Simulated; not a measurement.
## CsPbCl3 (model cell, started as cubic perovskite with Pb in the octahedra), mode at Γ of 17.4i cm⁻¹, pattern of space group no. 12: energy from the parent against largest atomic shift, fitted and tested on a withheld row

System: CsPbCl3 (model cell, started as cubic perovskite with Pb in the octahedra), mode at Γ of 17.4i cm⁻¹, pattern of space group no. 12, 2 Cs, 2 Pb and 6 Cl in the cell. Cell as run: a = 7.914, b = 7.914, c = 7.914 Å, angles 121.2, 121.2, 88.0°, 10 atoms. From the study “What CsPbCl3 in I4/mcm, a phase reached by a soft mode distorts into”.

Method: DFT PBEsol, scalar-relativistic, plane waves, PAW; PAW set soft_1. Settings shared by all rows: cutoff 420 eV, 6×6×6 k-mesh. How so shallow a well moves with the k mesh was not tested. Of the 2 patterns followed to their end from this parent, this one reaches the lowest energy. Another end point lies within 1 meV/atom; how such a difference moves with mesh and cutoff was not tested. Each path keeps the symmetry of its pattern, so a lower phase may lie along a pattern not tried. Spin-orbit coupling is left out, which can matter for the heavy elements here. The starting cell was built on a prototype and not taken from a measurement, so the phase need not exist.

Results; the value marked ? is withheld:

```
largest atomic shift (Å)  energy from the parent (meV/atom)
                       0                               0.00
                    0.04                              -0.02
                    0.08                              -0.06
                    0.14                              -0.14
                    0.22                              -0.14
                    0.32                                  ?
                    0.45                               3.89
                     0.6                              15.58
```

Q: Choose a law, fit it, and give the withheld energy from the parent (largest atomic shift = 0.32 Å).

**Law.** Measured from the parent, where it is zero, the energy is expanded in even powers of the amplitude, as for a mode whose two signs are alike. In symbols, E = c2 u² + c4 u⁴ + c6 u⁶, with energy from the parent in meV/atom.

**Fit.** Least squares on 6 rows gives c2 = -9.6351, c4 = 136.627 and c6 = 28.7582.

```
largest atomic shift (Å)  computed     fit  computed − fit
                    0.04     -0.02  -0.015          -0.005
                    0.08     -0.06  -0.056          -0.004
                    0.14     -0.14  -0.136          -0.004
                    0.22     -0.14  -0.143           0.003
                    0.45      3.89   3.890           0.000
                     0.6     15.58  15.580           0.000
```

The quadratic term is negative, so the parent is unstable along this mode; the fit's minimum lies at u = 0.187 Å, 0.169 meV/atom down.

**Prediction.** At largest atomic shift = 0.32 Å the law predicts 0.477 meV/atom. The computed value is 0.48 meV/atom, within one unit of its last digit of the prediction. The row lies between fitted rows, so this is an interpolation. The miss is of the size of the rounding of the printed values.

Measured cost of this study's runs, whether or not they are used above (PBEsol, CsPbCl3, cutoff 420 eV), all on 4 threads of Intel Xeon Platinum 8375C at 2.90GHz (Ice Lake), shared host:

| run | atoms | k-mesh | q-mesh | runs | wall time |
| --- | --- | --- | --- | --- | --- |
| SCF | 5 | 4×4×4 | – | 1 | 2.8 s |
| cell relaxation | 5 | 6×6×6 | – | 2 | 4 to 7.4 s each |
| DFPT phonons | 5 | 6×6×6 | – | 1 | 96 s |
| cell relaxation | 5 | 8×8×8 | – | 1 | 4.7 s |
| DFPT phonons | 5 | 8×8×8 | – | 1 | 2.8 min |
| DFPT phonons | 5 | 8×8×8 | 2×2×2 | 1 | 5.5 min |
| SCF | 10 | 6×6×6 | – | 47 | 5.8 to 29 s each |
| cell relaxation | 10 | 6×6×6 | – | 10 | 20 s to 3.1 min each |
| DFPT phonons | 10 | 6×6×6 | – | 3 | 14 to 23 min each |

[Logs are printed without paths, hosts, clocks, repeated set-up lines and the standing remarks that a program may print on its own settings, such as how far it seeks lower states.]

[Hosts, paths, dates, database ids (printed as entryN), source tags and the programs' standing remarks are cut or masked in the printed files.]
